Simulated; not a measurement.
## Stack of 2H-MoTe2 under Ga2S2, shifted by a third of the diagonal in a perpendicular field

What dipole does a perpendicular field induce in the stack of 2H-MoTe2 under Ga2S2, shifted by a third of the diagonal, and does the gap follow? A positive field points along +c.

Main program and level: unnamed code; plane-wave DFT, PBE-D3(BJ), built-in PAW.

## 1. Set-up

The cell holds 7 atoms: 2 Te, 1 Mo, 2 S and 2 Ga. Its edges and angles: a = 3.569 Å, b = 3.569 Å, c = 53.763 Å, α = 90.0°, β = 90.0°, γ = 120.0°. Regions: layer 1: 2H-MoTe2, 3 atoms (2 Te and 1 Mo); layer 2: Ga2S2, 4 atoms (2 S and 2 Ga). Vacuum lies along c.

## 2. Relaxing the slab

The starting cell is a guess, so the in-plane lattice and the atoms are relaxed first, with the slab cut off from its images along the normal.

input.yaml reads:

```yaml
crystal:
  lattice:
    - [3.569, 0.0, 0.0]
    - [-1.7845, 3.0908446661, 0.0]
    - [0.0, 0.0, 53.7628542413]
  atoms:
    - { symbol: Te, position: [0.3333333333, 0.6666666667, 0.3943243025] }
    - { symbol: Mo, position: [0.0, 0.0, 0.42942384] }
    - { symbol: Te, position: [0.3333333333, 0.6666666667, 0.4645233774] }
    - { symbol: S, position: [0.6666666667, 0.3333333333, 0.5231140167] }
    - { symbol: Ga, position: [0.3333333333, 0.6666666667, 0.5417026095] }
    - { symbol: Ga, position: [0.3333333333, 0.6666666667, 0.5870871047] }
    - { symbol: S, position: [0.6666666667, 0.3333333333, 0.6056756975] }
  periodic: [true, true, false]
kpoints:
  mp_grid: { grid: [12, 12, 1] }
hamiltonian:
  xc: pbe
  dispersion: d3bj
scf:
  occupations: { method: fermi_dirac, width: 0.05 }
  convergence: { dr2_threshold: 1.0e-09 }
relax:
  f_tol: 0.004
  max_steps: 90
  cell: {}
output:
  write_potential: true
  write_density: true
  volumetric_format: npy
```

Command:

```console
> dft run input.yaml --threads 4 --pin off --max-ram 6144MiB --backend cpu --events-out ev --progress --plain --runs-dir out
```

Numbers of over 12 decimals in the logs are rounded to 6 here.

Output:

```text
Warning: relax.cell: scf.convergence.dr2_threshold = 1e-9 eV is looser than the 1.53383797297e-10 eV advised for a relaxation that steers and ends on the stress (1e-10 eV for each atom of the cell: 7, times the square of relax.cell.stress_2d_tol = 0.05 N/m over 21.4 Å (the atoms' height at the walk's start and 5 Å past either face), 2.341e-2 GPa, over a crystal's default 0.05). What an SCF threshold leaves in a stress goes as its square root, and in the free energy as the threshold itself, and one threshold admits the most on a small cell: [figures from the program's tests cut] Set scf.convergence.dr2_threshold to 1.53383797297e-10 eV or tighter. [rest of the remark cut]
Engine: dft, x86_64-unknown-linux-gnu
Pseudopotentials: kind: paw
Pseudopotential: Te, paw, valence charge 16, recommended cutoff 420 eV (normal), Te.paw
Pseudopotential: Mo, paw, valence charge 14, recommended cutoff 420 eV (normal), Mo.paw
Pseudopotential: S, paw, valence charge 6, recommended cutoff 420 eV (normal), S.paw
Pseudopotential: Ga, paw, valence charge 13, recommended cutoff 420 eV (normal), Ga.paw
Functional definition: PBE
  parameter kappa = 0.804
  parameter beta = 0.066725
  exchange = pbe_x(kappa = kappa, mu = beta*pi^2/3)
  correlation = pbe_c(beta = beta)
Crystal: 7 atoms, lattice volume = 593.070 Å³
Basis set: ecut = 420 eV, 11441 PW (Γ), exchange–correlation on 48×48×720 points (8 copies of the dense FFT grid, shifted against one another)
Bands: 51, of which v1, the nominal top of the filled ones, is band 42 counted from 1 (41 counted from 0)
Symmetry: 6 space group operations
Space group: P3m1 (ITA 156), of the structure as read, at distance tolerance 8.4e-5 Å
k-points: 19 of 144 (time reversal used)
Non-local potential: Te, projectors of the file, l = 0: 2, l = 1: 2, l = 2: 2, l = 3: 2
Non-local potential: Mo, projectors of the file, l = 0: 3, l = 1: 2, l = 2: 2, l = 3: 1
Non-local potential: S, projectors of the file, l = 0: 2, l = 1: 2, l = 2: 2
Non-local potential: Ga, projectors of the file, l = 0: 2, l = 1: 2, l = 2: 3, l = 3: 1
PAW form: soft (Blöchl's): semilocal exchange-correlation on the pseudo side does not see the compensation charge
PAW one-centre angular grid: Te, 590 points (default); XC on 64 Gauss nodes
PAW one-centre angular grid: Mo, 590 points (default); XC on 64 Gauss nodes
PAW one-centre angular grid: S, 110 points (default); XC on 64 Gauss nodes
PAW one-centre angular grid: Ga, 590 points (default); XC on 64 Gauss nodes
Initial density: superposition of atomic densities (neutral atoms: chi_scale 0, normalization atom), corrected by the library's trained network
Initial wavefunctions: pseudopotential atomic-orbital guess
Functional: x = pbe(κ = 0.804, μ = 0.219515), c = pbe(β = 0.066725)
SCF iter   1: F=—  HF=-28291.564185 eV  |F-HF|=—  |Δ(HF+E_count)|=         —  Δρ=1.99e-3  dr2=1.52e-1  ethr=1.77e-3  ⟨swp⟩=17.1  Hψ=6347  notcnv=0  defer=5
preconditioner: auto → Resta (q_TF=auto, 1.970 Å⁻¹)  ε∞=1.9  [insulator: Δε(μ)=1.111 eV  Ē_g=11.776 eV  σ=0.050 eV  W_gap=1.00  n_scr=32 (ndim 8)  ℏωp=11.4 eV  f_vac=0.718  D(μ)=0.00/eV (n_scr^D=0)  ε∞_Penn≈1.9  vacuum switching on, ρ_ref=1.0e-2 e/Å³]
SCF iter   2: F=—  HF=-28291.618512 eV  |F-HF|=—  |Δ(HF+E_count)|=   5.43e-2  Δρ=2.83e-3  dr2=9.00e-1  ethr=1.81e-4  ⟨swp⟩=4.8  Hψ=2126  notcnv=0  defer=34  recentre
SCF iter   3: F=—  HF=-28291.556526 eV  |F-HF|=—  |Δ(HF+E_count)|=   6.20e-2  Δρ=1.30e-3  dr2=3.23e-2  ethr=1.81e-4  ⟨swp⟩=4.0  Hψ=1666  notcnv=0  defer=33
SCF iter   4: F=—  HF=-28291.556769 eV  |F-HF|=—  |Δ(HF+E_count)|=   2.42e-4  Δρ=5.50e-4  dr2=2.92e-3  ethr=3.85e-5  ⟨swp⟩=2.8  Hψ=1375  notcnv=0  defer=34
SCF iter   5: F=—  HF=-28291.557307 eV  |F-HF|=—  |Δ(HF+E_count)|=   5.38e-4  Δρ=2.61e-4  dr2=6.73e-4  ethr=3.48e-6  ⟨swp⟩=2.9  Hψ=1683  notcnv=0  defer=33
SCF iter   6: F=—  HF=-28291.557379 eV  |F-HF|=—  |Δ(HF+E_count)|=   7.26e-5  Δρ=1.79e-4  dr2=1.53e-4  ethr=8.01e-7  ⟨swp⟩=2.3  Hψ=1355  notcnv=0  defer=32
SCF iter   7: F=—  HF=-28291.557443 eV  |F-HF|=—  |Δ(HF+E_count)|=   6.37e-5  Δρ=8.04e-5  dr2=4.56e-5  ethr=1.82e-7  ⟨swp⟩=2.7  Hψ=1793  notcnv=0  defer=32
SCF iter   8: F=—  HF=-28291.557455 eV  |F-HF|=—  |Δ(HF+E_count)|=   1.22e-5  Δρ=3.03e-5  dr2=4.66e-6  ethr=5.43e-8  ⟨swp⟩=2.7  Hψ=1446  notcnv=0  defer=32
SCF iter   9: F=—  HF=-28291.557496 eV  |F-HF|=—  |Δ(HF+E_count)|=   4.06e-5  Δρ=1.04e-5  dr2=6.76e-7  ethr=5.55e-9  ⟨swp⟩=3.1  Hψ=2007  notcnv=0  defer=32
SCF iter  10: F=—  HF=-28291.557496 eV  |F-HF|=—  |Δ(HF+E_count)|=   5.39e-7  Δρ=3.20e-6  dr2=6.56e-8  ethr=8.05e-10  ⟨swp⟩=3.0  Hψ=1669  notcnv=0  defer=32
SCF iter  11: F=—  HF=-28291.557497 eV  |F-HF|=—  |Δ(HF+E_count)|=   2.28e-7  Δρ=1.41e-6  dr2=3.59e-8  ethr=7.81e-11  ⟨swp⟩=3.2  Hψ=1958  notcnv=0  defer=32
SCF iter  12: F=—  HF=-28291.557497 eV  |F-HF|=—  |Δ(HF+E_count)|=   4.66e-8  Δρ=9.56e-7  dr2=5.05e-8  ethr=4.28e-11  ⟨swp⟩=2.8  Hψ=1295  notcnv=0  defer=32
SCF iter  13: F=—  HF=-28291.557497 eV  |F-HF|=—  |Δ(HF+E_count)|=   1.04e-8  Δρ=4.50e-7  dr2=4.36e-9  ethr=4.28e-11  ⟨swp⟩=2.3  Hψ=1236  notcnv=0  defer=32
SCF iter  14: F=—  HF=-28291.557497 eV  |F-HF|=—  |Δ(HF+E_count)|=   4.93e-9  Δρ=2.66e-7  dr2=2.24e-9  ethr=5.19e-12  ⟨swp⟩=2.8  Hψ=1426  notcnv=0  defer=32
SCF iter  15: F=-28291.557497 eV  HF=-28291.557497 eV  |F-HF|=1.16e-9  |Δ(HF+E_count)|=  6.18e-11  Δρ=1.24e-7  dr2=1.92e-10  ethr=1.19e-12  ⟨swp⟩=9.6  Hψ=6954  notcnv=0
SCF 1 converged in 15 iterations: F = -28291.557497 eV  dr2 = 1.92e-10
  greatest PAW one-centre occupation: 0.998 electrons in one spin orbital (limit 2), on the Mo atom at site 1 (counted from 0), in its partial waves of l = 0
relax step   1: F+E_penalty+E_count = -28291.55749661 eV  Δ(F+E_penalty+E_count) = +0.000e0 eV  max|allowed force component| = 1.227e0 eV/Å  Δτ_max = 0.0000 Å  P = -0.658 N/m  Ω = 593.070 Å³  fix = [c, alpha, beta]  reactions: c -0.000 N/m  (15 SCF iters, accepted)
Crystal: 7 atoms, lattice volume = 588.662 Å³
Basis set: ecut = 420 eV, 11369 PW (Γ), exchange–correlation on 48×48×720 points (8 copies of the dense FFT grid, shifted against one another)
Initial density: handed on by an earlier stage of this run
Initial wavefunctions: those handed on with the density
iter 1 solved again at ethr=3.16e-4 eV; its pass at ethr=3.10e-3 eV (dr2=2.66e-1 eV) is discarded
SCF iter   1: F=—  HF=-28291.670669 eV  |F-HF|=—  |Δ(HF+E_count)|=         —  Δρ=5.19e-3  dr2=2.68e-1  ethr=3.16e-4  ⟨swp⟩=3.1  Hψ=6123  notcnv=0
[...]
SCF 3 converged in 15 iterations: F = -28291.739907 eV  dr2 = 1.86e-10
relax step   3: F+E_penalty+E_count = -28291.73990725 eV  Δ(F+E_penalty+E_count) = -1.116e-1 eV  max|allowed force component| = 2.680e-1 eV/Å  Δτ_max = 0.1688 Å  P = +2.116 N/m  Ω = 570.939 Å³  energy of the carried Pulay correction = +1.210e-3 eV  fix = [c, alpha, beta]  reactions: c +0.000 N/m  (15 SCF iters, accepted)
[...]
relax step   4: F+E_penalty+E_count = -28291.76976650 eV  Δ(F+E_penalty+E_count) = -2.986e-2 eV  max|allowed force component| = 1.023e-1 eV/Å  Δτ_max = 0.1375 Å  P = -0.120 N/m  Ω = 586.321 Å³  energy of the carried Pulay correction = +3.642e-4 eV  fix = [c, alpha, beta]  reactions: c -0.000 N/m  (14 SCF iters, accepted)
[...]
relax step   5: F+E_penalty+E_count = -28291.77518206 eV  Δ(F+E_penalty+E_count) = -5.416e-3 eV  max|allowed force component| = 4.472e-2 eV/Å  Δτ_max = 0.1260 Å  P = -0.007 N/m  Ω = 587.388 Å³  energy of the carried Pulay correction = +3.064e-4 eV  fix = [c, alpha, beta]  reactions: c -0.000 N/m  (14 SCF iters, accepted)
[...]
relax step   6: F+E_penalty+E_count = -28291.77505881 eV  Δ(F+E_penalty+E_count) = +1.233e-4 eV  max|allowed force component| = 7.079e-2 eV/Å  Δτ_max = 0.0246 Å  P = -0.154 N/m  Ω = 586.491 Å³  energy of the carried Pulay correction = +3.550e-4 eV  fix = [c, alpha, beta]  (11 SCF iters, rejected (line search))
[...]
relax step   7: F+E_penalty+E_count = -28291.77560821 eV  Δ(F+E_penalty+E_count) = -4.261e-4 eV  max|allowed force component| = 6.633e-3 eV/Å  Δτ_max = 0.0119 Å  P = -0.023 N/m  Ω = 586.706 Å³  energy of the carried Pulay correction = +3.434e-4 eV  fix = [c, alpha, beta]  reactions: c -0.000 N/m  (10 SCF iters, accepted)
[...]
relax step   8: F+E_penalty+E_count = -28291.77569795 eV  Δ(F+E_penalty+E_count) = -8.974e-5 eV  max|allowed force component| = 2.951e-3 eV/Å  Δτ_max = 0.0127 Å  P = -0.011 N/m  Ω = 586.446 Å³  energy of the carried Pulay correction = +3.574e-4 eV  fix = [c, alpha, beta]  reactions: c -0.000 N/m  (10 SCF iters, accepted)
Initial wavefunctions: pseudopotential atomic-orbital guess (no wavefunctions were taken with the density)
iter 1 solved again at ethr=9.18e-8 eV; its pass at ethr=3.10e-3 eV (dr2=7.71e-5 eV) is discarded
SCF iter   1: F=—  HF=-28291.775306 eV  |F-HF|=—  |Δ(HF+E_count)|=         —  Δρ=6.85e-6  dr2=6.02e-8  ethr=9.18e-8  ⟨swp⟩=6.7  Hψ=11150  notcnv=0
preconditioner: auto → Resta (q_TF=auto, 1.973 Å⁻¹)  ε∞=1.9  [insulator: Δε(μ)=1.060 eV  Ē_g=11.874 eV  σ=0.050 eV  W_gap=1.00  n_scr=32 (ndim 8)  ℏωp=11.5 eV  f_vac=0.715  D(μ)=0.00/eV (n_scr^D=0)  ε∞_Penn≈1.9  vacuum switching on, ρ_ref=1.0e-2 e/Å³]
SCF iter   2: F=—  HF=-28291.775348 eV  |F-HF|=—  |Δ(HF+E_count)|=   4.22e-5  Δρ=4.85e-6  dr2=5.43e-8  ethr=7.16e-11  ⟨swp⟩=4.7  Hψ=3079  notcnv=0
SCF iter   3: F=—  HF=-28291.775348 eV  |F-HF|=—  |Δ(HF+E_count)|=   2.97e-8  Δρ=2.22e-6  dr2=9.51e-8  ethr=6.46e-11  ⟨swp⟩=2.5  Hψ=1556  notcnv=0
SCF iter   4: F=—  HF=-28291.775348 eV  |F-HF|=—  |Δ(HF+E_count)|=   6.18e-9  Δρ=1.61e-6  dr2=6.12e-8  ethr=6.46e-11  ⟨swp⟩=3.0  Hψ=1738  notcnv=0
SCF iter   5: F=—  HF=-28291.775348 eV  |F-HF|=—  |Δ(HF+E_count)|=   6.27e-9  Δρ=5.29e-7  dr2=5.46e-9  ethr=6.46e-11  ⟨swp⟩=2.1  Hψ=1043  notcnv=0
SCF iter   6: F=-28291.775348 eV  HF=-28291.775348 eV  |F-HF|=9.86e-10  |Δ(HF+E_count)|=  1.93e-10  Δρ=1.72e-7  dr2=9.94e-10  ethr=1.19e-12  ⟨swp⟩=14.8  Hψ=8342  notcnv=0
SCF 9 converged in 6 iterations: F = -28291.775348 eV  dr2 = 9.94e-10
relax step   9: F+E_penalty+E_count = -28291.77534824 eV  Δ(F+E_penalty+E_count) = +3.497e-4 eV  max|allowed force component| = 2.914e-3 eV/Å  Δτ_max = 0.0000 Å  P = -0.011 N/m  Ω = 586.446 Å³  fix = [c, alpha, beta]  reactions: c -0.000 N/m  stress off target by 1.11e-2 N/m on what of the cell is left free  SCF on the basis re-selected at this cell (its energy is not comparable with the rows above)  (6 SCF iters)
basis re-selected at this cell: Δ(F+E_penalty+E_count) = +3.497e-4 eV, ΔP = -0.000 N/m vs the last step (what re-selecting the basis moved, of the pressure what is left beyond the Pulay correction that the steps carried, after the strain that the cell walked since its last selection, with what the two solves' SCF thresholds leave and, on support functions, any second-order correction that the steps lacked; it is no m [...]
WARN: The output density's exchange-correlation potential varies sharply where the density is thin. Do not read a vacuum level from v_tot or v_xc, or from such a field of the output density. On a cell that repeats whose density bears no net charge and no dipole along the vacuum's axis use v_es (v_loc + v_h of the components); under efield.dipole_correction with no amplitude use v_es + v_field, which holds any externa [...]
SCF converged after 6 iterations
Free energy (F): -28291.775348 eV
Harris-Foulkes:  -28291.775348 eV  (|F-HF|=9.86e-10)
Internal energy: -28291.775347 eV  (E = F + TS)
E sigma→0 (E₀):  -28291.775347 eV
Entropy (-TS):   -0.000002 eV (-0.000 meV/atom)
Fermi energy:    -4.351238 eV
--- Per-component energies (eV) ---
  E_band       = -1971.201981
  E_kinetic    = 1248.597853
  E_local      = -524854.831616  (includes V_loc(G=0)·N_el)
  E_nonlocal   = 431.322111
  E_hartree    = 261835.483773
  E_xc         = -764.542594
  E_vxc        = -728.281641  (∫ρ·V_xc dr)
  E_paw        = -17706.118501  (= ΣΔE_a)
  E_vpaw       = -1738.970241  (= ΣTr[D̂ρ^β])
  E_aug_tail   = -0.000536  (compensation charges beyond the density's cutoff)
  E_ewald      = 251520.663392
  E_disp       = -2.349229  (pairwise vdW)
  E_smearing   = -0.000002  (= −TS)
  E_closure    = 0.000000  (closes the sum)
  Σ components = -28291.775348   (vs F -28291.775348, Δ=0.00e0)
--- Forces (eV/Å), atoms counted from 1 ---
  atom   1  Te     0.00000000    -0.00000000     0.00291421
  atom   2  Mo     0.00000000     0.00000000    -0.00211559
  atom   3  Te     0.00000000    -0.00000000     0.00002907
  atom   4  S      0.00000000     0.00000000    -0.00247098
  atom   5  Ga     0.00000000    -0.00000000     0.00041045
  atom   6  Ga     0.00000000    -0.00000000    -0.00042689
  atom   7  S      0.00000000     0.00000000     0.00166456
  max |Σ_I F_I| component: 4.83e-6 eV/Å
--- 2D stress c σ (N/m, compression-positive) ---
       -0.011127      -0.000000      -0.000000
        0.000000      -0.011127      -0.000000
       -0.000000      -0.000000      -0.000000
  P = ½ c Tr σ = -0.0111 N/m
--- Band table (eV; the first three rows and the last of 19) ---
  k-point 0: bands = [... 38 lower, -6.0290, -5.7682, -5.7682, -5.1716, -3.3336, -2.4039, -1.8194, -1.8194, ... 5 higher]
  k-point 1: bands = [... 38 lower, -6.2113, -5.8946, -5.5989, -5.1716, -2.9928, -2.1952, -2.0436, -2.0111, ... 5 higher]
  k-point 2: bands = [... 38 lower, -6.2517, -6.2038, -5.5923, -5.3020, -2.9041, -2.7169, -2.4330, -2.2146, ... 5 higher]
  k-point 18: bands = [... 38 lower, -7.8032, -7.5957, -6.5988, -4.8747, -3.8145, -3.6343, -2.9655, -2.5671, ... 5 higher]
  the weakly bound empty levels are not read free of the cell's end (no_gap_told)
--- Relaxed structure (8 steps of the walk, 7 accepted, 1 SCFs on fresh bases) ---
  F+E_penalty+E_count = -28291.77534824 eV   max|allowed force component| = 2.914e-3 eV/Å   (the final SCF, on the basis selected at the relaxed cell)
  cell:  # Å, volume = 586.4464 Å³
    - [3.549014, 0.0, 0]
    - [-1.774507, 3.073536, 0]
    - [0, 0, 53.7628542413]
  atoms:
    - { symbol: Te, position: [0.333333, 0.666667, 0.394805] }
    - { symbol: Mo, position: [-4.883794510169348e-17, -5.2867763078234667e-17, 0.428296] }
    - { symbol: Te, position: [0.333333, 0.666667, 0.461707] }
    - { symbol: S, position: [0.666667, 0.333333, 0.521833] }
    - { symbol: Ga, position: [0.333333, 0.666667, 0.542500] }
    - { symbol: Ga, position: [0.333333, 0.666667, 0.588012] }
    - { symbol: S, position: [0.666667, 0.333333, 0.608699] }
```

Run time: 7.1 min. Hardware: 4 threads of Intel Xeon at 2.50GHz (Skylake/Cascade Lake), shared host; peak memory 1.3 GiB.

The steps of the relaxation:

```
step  energy less that of the first step (eV)  largest force component (eV/Å)  volume (Å³)
   1                                   0.0000                          1.2268       593.07
   2                                  -0.0708                          1.5642       588.66
   3                                  -0.1824                          0.2680       570.94
   4                                  -0.2123                          0.1023       586.32
   5                                  -0.2177                          0.0447       587.39
   6                                  -0.2176                          0.0708       586.49
   7                                  -0.2181                          0.0066       586.71
   8                                  -0.2182                          0.0030       586.45
  9*                                  -0.2179                          0.0029       586.45
```

Relaxation steps marked * repeat the geometry before them on a plane-wave basis chosen anew for their cell, so energy and pressure can jump there. Relaxation step 6 was tried and not accepted.

The run keeps the 6 symmetry operations that it works with, so distortions that break them were not tested.

```
cell as run  before  after  change
      a (Å)   3.569  3.549  -0.6 %
      b (Å)   3.569  3.549  -0.6 %
```

The atoms that moved most (Å, along periodic axes as changes of fractional coordinates times the final cell, across vacuum about the mean position):

```
atom     dx     dy      dz  length
  S7  0.000  0.000   0.163   0.163
 Te3  0.000  0.000  -0.151   0.151
  S4  0.000  0.000  -0.069   0.069
 Mo2  0.000  0.000  -0.061   0.061
 Ga6  0.000  0.000   0.050   0.050
 Ga5  0.000  0.000   0.043   0.043
 Te1  0.000  0.000   0.026   0.026
```

Final coordinates:

```cif
data_structure
_symmetry_space_group_name_H-M 'P 1'
_symmetry_Int_Tables_number 1
_cell_length_a 3.5490
_cell_length_b 3.5490
_cell_length_c 53.7629
_cell_angle_alpha 90.000
_cell_angle_beta 90.000
_cell_angle_gamma 120.000
_cell_volume 586.45
loop_
_atom_site_label
_atom_site_type_symbol
_atom_site_fract_x
_atom_site_fract_y
_atom_site_fract_z
_atom_site_occupancy
Te1 Te 0.33333 0.66667 0.39480 1
Mo2 Mo 0.00000 0.00000 0.42830 1
Te3 Te 0.33333 0.66667 0.46171 1
S4 S 0.66667 0.33333 0.52183 1
Ga5 Ga 0.33333 0.66667 0.54250 1
Ga6 Ga 0.33333 0.66667 0.58801 1
S7 S 0.66667 0.33333 0.60870 1
```

The lattice constant a goes from 3.569 to 3.549 Å.

(Continued in part 2 of 2.)

[Logs are printed without paths, hosts, clocks, repeated set-up lines and the standing remarks that a program may print on its own settings, such as how far it seeks lower states.]

[Hosts, paths, dates, database ids (printed as entryN), source tags and the programs' standing remarks are cut or masked in the printed files.]

[Maps of the electrostatic potential energy from the program leave out the sawtooth potential of an applied field or a dipole correction, so their vacuum need not be flat; planar profiles and work functions include it.]
